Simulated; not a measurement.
**5-layer 1T-HfS2 (AA) in a perpendicular field**

Wanted: the out-of-plane response of the 5-layer 1T-HfS2 (AA). A positive field points along +c.

Program: an electronic-structure code. Level of theory: plane-wave DFT, PBE-D3(BJ), built-in PAW. Results are calculated unless marked as measured.

Report form: the programs' logs are mostly left out.

**1. Starting point**

The cell holds 15 atoms: 10 S and 5 Hf. Its edges and angles: a = 3.640 Å, b = 3.640 Å, c = 87.161 Å, α = 90.0°, β = 90.0°, γ = 120.0°. Regions: layer 1: 1T-HfS2, 3 atoms (2 S and 1 Hf); layer 2: 1T-HfS2, 3 atoms (2 S and 1 Hf); layer 3: 1T-HfS2, 3 atoms (2 S and 1 Hf); layer 4: 1T-HfS2, 3 atoms (2 S and 1 Hf); layer 5: 1T-HfS2, 3 atoms (2 S and 1 Hf). Vacuum lies along c.

**2. Relaxing the slab**

The starting cell is a guess, so the in-plane lattice and the atoms are relaxed first, with the slab cut off from its images along the normal.

input.yaml

```yaml
crystal:
  lattice:
    - [3.64, 0.0, 0.0]
    - [-1.82, 3.1523324698, 0.0]
    - [0.0, 0.0, 87.1607959533]
  atoms:
    - { symbol: S, position: [0.6666666667, 0.3333333333, 0.3390285699] }
    - { symbol: Hf, position: [0.0, 0.0, 0.3574551982] }
    - { symbol: S, position: [0.3333333333, 0.6666666667, 0.3758818266] }
    - { symbol: S, position: [0.6666666667, 0.3333333333, 0.4103009708] }
    - { symbol: Hf, position: [0.0, 0.0, 0.4287275991] }
    - { symbol: S, position: [0.3333333333, 0.6666666667, 0.4471542275] }
    - { symbol: S, position: [0.6666666667, 0.3333333333, 0.4815733716] }
    - { symbol: Hf, position: [0.0, 0.0, 0.5] }
    - { symbol: S, position: [0.3333333333, 0.6666666667, 0.5184266284] }
    - { symbol: S, position: [0.6666666667, 0.3333333333, 0.5528457725] }
    - { symbol: Hf, position: [0.0, 0.0, 0.5712724009] }
    - { symbol: S, position: [0.3333333333, 0.6666666667, 0.5896990292] }
    - { symbol: S, position: [0.6666666667, 0.3333333333, 0.6241181734] }
    - { symbol: Hf, position: [0.0, 0.0, 0.6425448018] }
    - { symbol: S, position: [0.3333333333, 0.6666666667, 0.6609714301] }
  periodic: [true, true, false]
kpoints:
  mp_grid: { grid: [12, 12, 1] }
hamiltonian:
  xc: pbe
  dispersion: d3bj
scf:
  occupations: { method: fermi_dirac, width: 0.05 }
  convergence: { dr2_threshold: 1.0e-09 }
relax:
  f_tol: 0.004
  max_steps: 90
  cell: {}
output:
  write_potential: true
  write_density: true
  volumetric_format: npy
```

Launch:

```
dft run input.yaml --threads 4 --pin off --max-ram 12288MiB --backend cpu --events-out ev --progress --plain --runs-dir out
```

The job ended after 11 min (4 threads of Arm Neoverse V1, shared host; peak memory 3.5 GiB).

Step by step:

```
step  energy less that of the first step (eV)  largest force component (eV/Å)  volume (Å³)
   1                                   0.0000                          1.7524      1000.13
   2                                  -1.2737                          0.6724       978.60
   3                                  -1.4578                          0.0907       984.84
   4                                  -1.4941                          0.0593       980.33
   5                                  -1.5316                          0.0403       980.00
   6                                  -1.5527                          0.0164       981.75
   7                                  -1.5573                          0.0300       982.26
   8                                  -1.5585                          0.0130       983.24
   9                                  -1.5590                          0.0031       982.46
  10                                  -1.5591                          0.0025       982.50
  11                                  -1.5591                          0.0013       982.81
 12*                                  -1.5583                          0.0014       982.81
```

Relaxation steps marked * repeat the geometry before them on a plane-wave basis chosen anew for their cell, so energy and pressure can jump there.

The run keeps the 12 symmetry operations that it works with, so distortions that break them were not tested.

```
cell as run  before  after  change
      a (Å)   3.640  3.608  -0.9 %
      b (Å)   3.640  3.608  -0.9 %
```

The atoms that moved most (Å, along periodic axes as changes of fractional coordinates times the final cell, across vacuum about the mean position):

```
atom     dx     dy      dz  length
  S1  0.000  0.000   1.024   1.024
 S15  0.000  0.000  -1.024   1.024
Hf14  0.000  0.000  -0.877   0.877
 Hf2  0.000  0.000   0.877   0.877
 S13  0.000  0.000  -0.727   0.727
  S3  0.000  0.000   0.727   0.727
 S12  0.000  0.000  -0.594   0.594
  S4  0.000  0.000   0.594   0.594
```

The relaxed structure:

```cif
data_structure
_symmetry_space_group_name_H-M 'P 1'
_symmetry_Int_Tables_number 1
_cell_length_a 3.6083
_cell_length_b 3.6083
_cell_length_c 87.1608
_cell_angle_alpha 90.000
_cell_angle_beta 90.000
_cell_angle_gamma 120.000
_cell_volume 982.81
loop_
_atom_site_label
_atom_site_type_symbol
_atom_site_fract_x
_atom_site_fract_y
_atom_site_fract_z
_atom_site_occupancy
S1 S 0.66667 0.33333 0.35077 1
Hf2 Hf 0.00000 0.00000 0.36752 1
S3 S 0.33333 0.66667 0.38422 1
S4 S 0.66667 0.33333 0.41712 1
Hf5 Hf 0.00000 0.00000 0.43382 1
S6 S 0.33333 0.66667 0.45051 1
S7 S 0.66667 0.33333 0.48330 1
Hf8 Hf 0.00000 0.00000 0.50000 1
S9 S 0.33333 0.66667 0.51670 1
S10 S 0.66667 0.33333 0.54949 1
Hf11 Hf 0.00000 0.00000 0.56618 1
S12 S 0.33333 0.66667 0.58288 1
S13 S 0.66667 0.33333 0.61578 1
Hf14 Hf 0.00000 0.00000 0.63248 1
S15 S 0.33333 0.66667 0.64923 1
```

The lattice constant a goes from 3.640 to 3.608 Å.

**3. Atoms held, field 0, start network**

A sawtooth potential applies the field, turning back in the middle of the vacuum. With the dipole correction the typed value is the field outside the slab. The induced dipole is small, so the SCF threshold is tight.

The cell differs from the one that the last finished run ended in (c 87.161 → 44.013 Å).

input.yaml

```yaml
crystal:
  lattice:
    - [3.6083428838, 0.0, 0.0]
    - [-1.8041714419, 3.1249166029, 0.0]
    - [0.0, 0.0, 44.0134546682]
  atoms:
    - { symbol: S, position: [0.6666666667, 0.3333333333, 0.2044829261] }
    - { symbol: Hf, position: [0.0, 0.0, 0.2376419658] }
    - { symbol: S, position: [0.3333333333, 0.6666666667, 0.2707253465] }
    - { symbol: S, position: [0.6666666667, 0.3333333333, 0.3358654904] }
    - { symbol: Hf, position: [0.0, 0.0, 0.3689328898] }
    - { symbol: S, position: [0.3333333333, 0.6666666667, 0.4019975782] }
    - { symbol: S, position: [0.6666666667, 0.3333333333, 0.4669369961] }
    - { symbol: Hf, position: [0.0, 0.0, 0.5] }
    - { symbol: S, position: [0.3333333333, 0.6666666667, 0.5330630039] }
    - { symbol: S, position: [0.6666666667, 0.3333333333, 0.5980024218] }
    - { symbol: Hf, position: [0.0, 0.0, 0.6310671102] }
    - { symbol: S, position: [0.3333333333, 0.6666666667, 0.6641345096] }
    - { symbol: S, position: [0.6666666667, 0.3333333333, 0.7292746535] }
    - { symbol: Hf, position: [0.0, 0.0, 0.7623580342] }
    - { symbol: S, position: [0.3333333333, 0.6666666667, 0.7955170739] }
kpoints:
  mp_grid: { grid: [18, 18, 1] }
  band_path:
    path: [[0, 0, 0], [0.5, 0, 0], [0.33333333, 0.33333333, 0], [0, 0, 0]]
    npoints: 16
hamiltonian:
  xc: pbe
  dispersion: d3bj
scf:
  occupations: { method: fermi_dirac, width: 0.05 }
  convergence: { dr2_threshold: 1.0e-10 }
efield:
  axis: 3
  dipole_correction: true
  ramp_position: 0.97
  ramp_width: 0.06
  amplitude: 0
output:
  dos: { projected: true, e_range: [-6, 5] }
  bader: true
  write_potential: true
  write_density: true
  volumetric_format: npy
  elf: true
```

Elapsed: 3.4 min, on 4 threads; peak memory 3 GiB.

This step gave:

```yaml
dipole_along_the_normal: -1.78e-6 e·Å
gap_along_the_path: 1.009 eV
smallest_direct_gap_along_the_path: 1.840 eV
ionisation_energy_upper_face: 6.250 eV
electron_affinity_upper_face: 5.241 eV
gap_the_smaller_of_path_and_mesh: 1.009 eV
```

The electron's electrostatic potential energy less the Fermi level oscillates, so the rows of the table below give means over windows of 5.72 Å about each position, cut where the curve ends. Its maxima inside the range that stand out by 2 % of the span (Å: eV): 13.4: 0.617, 19.1: 0.576, 24.9: 0.576, 30.7: 0.617. Its minima: 10.4: -7.87, 16.3: -7.90, 22.0: -7.90, 27.7: -7.90, 33.6: -7.87.

Running mean over a fixed 2.8 Å (it still follows the layers) of the planar mean; the ramp of the sawtooth is left out. The electron's electrostatic potential energy less the Fermi level by z; means over each step:

```
z (Å)  electron's electrostatic potential energy less the Fermi level (eV)
 6.38                                                                 3.69
12.10                                                                -3.69
17.82                                                                -3.72
23.54                                                                -3.73
29.26                                                                -3.71
34.98                                                                -2.12
```

The density of states has structure finer than the step of the table below, so its rows give means over 0.25 eV, whole bins alone (the curve runs from -6 to 2.49 eV). Peaks (eV: height): -4.070: 24.9, -3.080: 43.8, -2.970: 36.4, -2.860: 29.7, -2.770: 24.3, -2.440: 17.2, -1.700: 16.6.

Table of density of states by energy, zero at the Fermi level of the run, which the smearing sets inside the gap; means over each step:

```
energy (eV)  density of states (states/eV a cell)
      -5.75                                     0
      -5.50                                  1.89
      -5.25                                  5.87
      -5.00                                  7.48
      -4.75                                  11.4
      -4.50                                  9.11
      -4.25                                  14.0
      -4.00                                  15.9
      -3.75                                  11.8
      -3.50                                  9.68
      -3.25                                  19.0
      -3.00                                  30.7
      -2.75                                  20.1
      -2.50                                  12.4
      -2.25                                  10.8
      -2.00                                  14.6
      -1.75                                  15.5
      -1.50                                  12.6
      -1.25                                  8.23
      -1.00                                  5.28
      -0.75                                  3.90
      -0.50                                 0.570
      -0.25                                     0
       0.00                                     0
       0.25                                     0
       0.50                                 0.781
       0.75                                  5.21
       1.00                                  6.08
       1.25                                  7.22
       1.50                                  11.7
       1.75                                  7.68
       2.00                                  7.51
       2.25                                  6.07
```

Projected DOS per atom over height of the atomic layer and energy from the Fermi level. Layers: S Hf S S Hf S S Hf S S Hf S S Hf S from below.

Ten even steps from '_' (0.00 states/eV) to '@' (1.82 states/eV), each cell a mean:
```
__++____++____==____++____++__
__**____**____**____**____**__
..%%....@@....@@....@@....%%..
__++____++____++____++____++__
__--____--____--____--____--__
______________________________
______________________________
______________________________
..__..::__::..__..::__::..__..
==__==--__----__----__--==__==
**..****..****..****..****..**
##..****..**##..##**..****..##
==..==++::++++::++++::++==..==
%%==%%##==####==####==##%%==%%
@@@@@@@@%%@@@@@@@@@@%%@@@@@@@@
==::--==--====--====--==--::==
##==++==--====--====--==++==##
==--++**--****--****--**++--==
----====--====--====--====----
::::::::::::::::::::::::::::::
__..__..................__..__
______________________________
```
Columns: height of the atomic layer (Å) from 9 to 35.0 (not evenly spaced); rows upwards: energy from the Fermi level (eV) from -5.96 to 2.41.

The electronic bands at the labelled points (eV, zero at the Fermi level of the run, which the smearing sets inside the gap):

```
  point  band 92  band 93  band 94  band 95  band 96  band 97  band 98  band 99
      Γ    -0.59    -0.57    -0.57    -0.54     1.41     1.41     1.43     1.43
halfway    -1.37    -1.20    -1.01    -0.87     0.98     0.99     1.01     1.03
      M    -1.64    -1.60    -1.55    -1.43     0.49     0.54     0.58     0.61
halfway    -2.13    -2.00    -1.86    -1.76     1.30     1.37     1.45     1.52
      K    -2.37    -2.37    -2.30    -2.20     2.12     2.17     2.23     2.28
halfway    -1.31    -1.24    -1.18    -1.14     1.64     1.69     1.74     1.80
      Γ    -0.59    -0.57    -0.57    -0.54     1.41     1.41     1.43     1.43
```

ELF in the ca plane at fractional y = 0.000, with atoms of Hf within 0.2 Å of it. It is the smooth field of the valence electrons, not physical close to the nuclei.

Ten even steps from '0' (0.00) to '9' (0.84), each cell a mean:
```
00000000000000000001016999610000000102899940
00000000000000000123323686323310002331477522
00000000000000001367763121367741025775211247
00000000000000013689986313789861037998522479
00000000000000014689997424799972038998632589
00000000000000012578885212588861037887411268
00000000000000001246642343246530014653244324
00000000000000000012115898411110001211699831
00000000000000000000017999610000000002899950
```
Columns run along c (16.0 Å, from fractional 0.04 to 0.40 of the cell), rows up along a (3.6 Å). Atoms in or near the plane, at fractional coordinates: Hf at (0.24, 0.00), Hf at (0.37, 0.00).

Electrostatic potential energy in the ca plane at fractional y = 0.000, with atoms of Hf within 0.2 Å of it. With pseudopotentials it is smooth inside the atoms' cores, unlike the true potential.

Values in eV, 5 rows by 16 columns, each cell a mean:
```
 10  10  10  10  10  10   9   2 -28 -22   5  10   9  -4 -32 -13
 10  10  10  10  10  10   9   5  -2   0   6   9   8   4  -4   2
 10  10  10  10  10  10   8   4   5   5   4   9   7   4   5   4
 10  10  10  10  10  10   9   5  -8  -5   6   9   8   2 -11  -1
 10  10  10  10  10  10   9   1 -30 -25   5  10   9  -7 -34 -16
```
Columns run along c (16.0 Å, from fractional 0.04 to 0.40 of the cell; values clipped at the 3rd and 97th percentile), rows up along a (3.6 Å). Atoms in or near the plane, at fractional coordinates: Hf at (0.24, 0.00), Hf at (0.37, 0.00).

Valence density in the ca plane at fractional y = 0.000, with atoms of Hf within 0.2 Å of it. It is the smooth field of the valence electrons, not physical close to the nuclei.

Ten steps, logarithmic in the rise over the least value, from '0' (0 e/Å³) to '9' (31 e/Å³), each cell a mean:
```
00000000000000000000015898410000000002689741
00000000000000000000012565210000000001356421
00000000000000000001111121111000000111112111
00000000000000000001111101111100001111110111
00000000000000000001111101111100001111100111
00000000000000000001111111111100000111111111
00000000000000000000111333111000000011233211
00000000000000000000014676310000000001477631
00000000000000000000025898510000000002699841
```
Columns run along c (16.0 Å, from fractional 0.04 to 0.40 of the cell), rows up along a (3.6 Å). Atoms in or near the plane, at fractional coordinates: Hf at (0.24, 0.00), Hf at (0.37, 0.00).

The gap is 1.01 eV, with the valence edge 6.25 eV and the conduction edge 5.24 eV under the upper vacuum level. Spin-orbit coupling, left out in this run, matters for the bands of elements this heavy.

**4. Atoms held, field 0.03 V/Å**

Changes to input.yaml since step 3:

```diff
@@ -37,6 +37,4 @@
   ramp_width: 0.06
-  amplitude: 0
+  amplitude: 0.03
 output:
-  dos: { projected: true, e_range: [-6, 5] }
-  bader: true
   write_potential: true
@@ -44,2 +42 @@
   volumetric_format: npy
-  elf: true
```

The job ended after 3.3 min (4 threads; peak memory 2.9 GiB).

The dipole is 0.0445 e·Å, and the gap 0.986 eV.

**5. Atoms held, field -0.03 V/Å**

Changes to input.yaml since step 4:

```diff
@@ -37,3 +37,3 @@
   ramp_width: 0.06
-  amplitude: 0.03
+  amplitude: -0.03
 output:
```

Elapsed: 3.2 min, on 4 threads; peak memory 2.9 GiB; 13 min of CPU time.

The dipole is -0.0445 e·Å, and the gap 0.986 eV.

**6. Atoms held, field 0.15 V/Å**

Changes to input.yaml since step 5:

```diff
@@ -37,3 +37,3 @@
   ramp_width: 0.06
-  amplitude: -0.03
+  amplitude: 0.15
 output:
```

Run time: 3.3 min. Hardware: 4 threads; peak memory 2.9 GiB.

The dipole is 0.223 e·Å, and the gap 0.578 eV.

**7. Single point, field 0.25 V/Å**

Changes to input.yaml since step 6:

```diff
@@ -37,3 +37,3 @@
   ramp_width: 0.06
-  amplitude: 0.15
+  amplitude: 0.25
 output:
```

It took 3.4 min on 4 threads; peak memory 2.9 GiB; 13 min of CPU time.

The dipole is 0.378 e·Å, and the gap 0.289 eV.

**8. Atoms held, field -0.25 V/Å**

Changes to input.yaml since step 7:

```diff
@@ -37,4 +37,6 @@
   ramp_width: 0.06
-  amplitude: 0.25
+  amplitude: -0.25
 output:
+  dos: { projected: true, e_range: [-6, 5] }
+  bader: true
   write_potential: true
@@ -42 +44,2 @@
   volumetric_format: npy
+  elf: true
```

Elapsed: 4 min, on 4 threads; peak memory 3 GiB; 16 min of CPU time.

The dipole is -0.378 e·Å, and the gap 0.289 eV.

[end of part 1 of 2]

[Logs are printed without paths, hosts, clocks, repeated set-up lines and the standing remarks that a program may print on its own settings, such as how far it seeks lower states.]

[Hosts, paths, dates, database ids (printed as entryN), source tags and the programs' standing remarks are cut or masked in the printed files.]

[Maps of the electrostatic potential energy from the program leave out the sawtooth potential of an applied field or a dipole correction, so their vacuum need not be flat; planar profiles and work functions include it.]

[The density of states shown here was stored with 400 of the rows of the run's finer table, so its peaks can read low, often by over a quarter, or be missed, and its means over a window can be off by a tenth or more.]
